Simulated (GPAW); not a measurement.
Computed results, one entry a study.

STM contrast on 1T-BiSBr monolayer. The cell holds 3 atoms: 1 Br, 1 Bi and 1 S. Cell: a = 4.104 Å, b = 4.104 Å, c = 17.356 Å, α = 90.0°, β = 90.0°, γ = 120.0°. Vacuum lies along c. The calculation used GPAW, PAW setups; slab in vacuum (and 1 further level or step) in GPAW 26.7.0, with mode pw, cutoff 400 eV, PBE, k mesh (9, 9), fermi-dirac smearing, smearing width 0.05 eV, nbands 160, dipole on, probe 4.8 Å, height 4 Å, vac 7 Å, STM (-0.5, 0.5) V in one of its runs. The work function, upper and lower face (Fermi level placed in the gap by the smearing) is 5.683 and 5.704 eV and the ionisation energy from the upper face (highest filled level on the mesh) is 6.61 eV. The electron affinity from the upper face (lowest empty Kohn-Sham level on the mesh) is 4.86 eV and the dipole along the normal is 0.00160 e Å. It took 3 runs, 10 min in all on 1 thread of Arm Neoverse V1, shared host (the runs of this entry). With plane waves and PBE the ionisation energy from the upper face is 6.61 eV and the Kohn-Sham electron affinity 4.86 eV. The levels nearest the Fermi level on the mesh lie 1.76 eV apart, so the slab is gapped there: the smearing puts the Fermi level inside the gap, and from either face the ionisation energy is the work function plus 0.93 eV. Both are Kohn-Sham levels on the mesh, and semilocal gaps are too small, so the affinity tends to come out too large and the ionisation energy too small. The layer's cell and atoms come from the relaxation; spin-orbit coupling and temperature are left out.

[Hosts, paths, dates, database ids (printed as entryN), source tags and the programs' standing remarks are cut or masked in the printed files.]
